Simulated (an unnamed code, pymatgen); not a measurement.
**Indexing a powder pattern**

A single-phase powder gives the lines below with neutrons of λ = 1.622 Å. Its formula is Mn2Cr. Its calculated density is 8.22 g/cm³.

Simulated with pymatgen: kinematic powder neutron diffraction, constant wavelength, bound coherent scattering lengths of natural elements, Lorentz factor 1/(sin² θ cos θ), nuclear scattering alone; no thermal factor. Listed are lines of intensity 0.1 or more between 10° and 140°.

2θ in degrees (relative intensity): 25.371 (100), 42.029 (20), 49.732 (3.0), 52.105 (38), 60.947 (49), 67.097 (55), 76.795 (16), 82.416 (1.9), 91.648 (7.3), 97.192 (76), 106.615 (12), 112.482 (1.2), 114.490 (52), 122.897 (40), 129.761 (81)

Q: What are the crystal system, the lattice parameters and the possible space groups?

Take 1/d² = (2 sin θ/λ)² for each line. The values are whole multiples N of one number, 0.024439 Å⁻², so the metric is cubic with N = h² + k² + l².

| 2θ (°) | 1/d² (Å⁻²) | N | hkl | a = d√N (Å) |
| --- | --- | --- | --- | --- |
| 25.371 | 0.07332 | 3 | 111 | 6.3966 |
| 42.029 | 0.19552 | 8 | 220 | 6.3966 |
| 49.732 | 0.26883 | 11 | 311 | 6.3967 |
| 52.105 | 0.29327 | 12 | 222 | 6.3967 |
| 60.947 | 0.39103 | 16 | 400 | 6.3967 |
| 67.097 | 0.46435 | 19 | 331 | 6.3967 |
| 76.795 | 0.58654 | 24 | 422 | 6.3967 |
| 82.416 | 0.65987 | 27 | 511, 333 | 6.3967 |
| 91.648 | 0.78206 | 32 | 440 | 6.3967 |
| 97.192 | 0.85537 | 35 | 531 | 6.3967 |
| 106.615 | 0.97757 | 40 | 620 | 6.3967 |
| 112.482 | 1.05090 | 43 | 533 | 6.3967 |
| 114.490 | 1.07533 | 44 | 622 | 6.3967 |
| 122.897 | 1.17309 | 48 | 444 | 6.3967 |
| 129.761 | 1.24641 | 51 | 551, 711 | 6.3967 |

Cell: a = 6.3967 Å; volume 261.7 Å³.

All indices obey h, k, l all odd or all even, so the lattice is face-centred (F). Further conditions: 0kl: k+l=4n (conditions on zones mark glide planes, those on rows screw axes). Absences alone leave Fd-3 and Fd-3m; intensities must choose among them.

Z = ρV/(1.6605 M) = 8.22 × 261.7/(1.6605 × 161.87) = 8.00, so Z = 8.

Structure used (Mn₂Cr, Fd-3m (no. 227, origin choice 1)):

| site | atom | x | y | z |
| --- | --- | --- | --- | --- |
| 16c | Mn | 3/8 | 1/8 | 3/8 |
| 8b | Cr | 1/4 | 3/4 | 1/4 |

The structure is made up (other elements in a known structure type) and was relaxed with DFT (PBEsol) in that symmetry; it need not be stable.

Wall times of the underlying runs (Mn2Cr), all on 4 threads of Intel Xeon Platinum 8488C (Sapphire Rapids), shared host:

| program | run | level | atoms | k-mesh | cutoff | wall time |
| --- | --- | --- | --- | --- | --- | --- |
| pymatgen | neutron powder pattern | – | – | – | – | 2.6 s |
| unnamed code | cell relaxation | PBEsol, spin-polarised | 6 | 7×7×7 | 420 eV | 58 s |

[A formula made up here can match a known compound.]
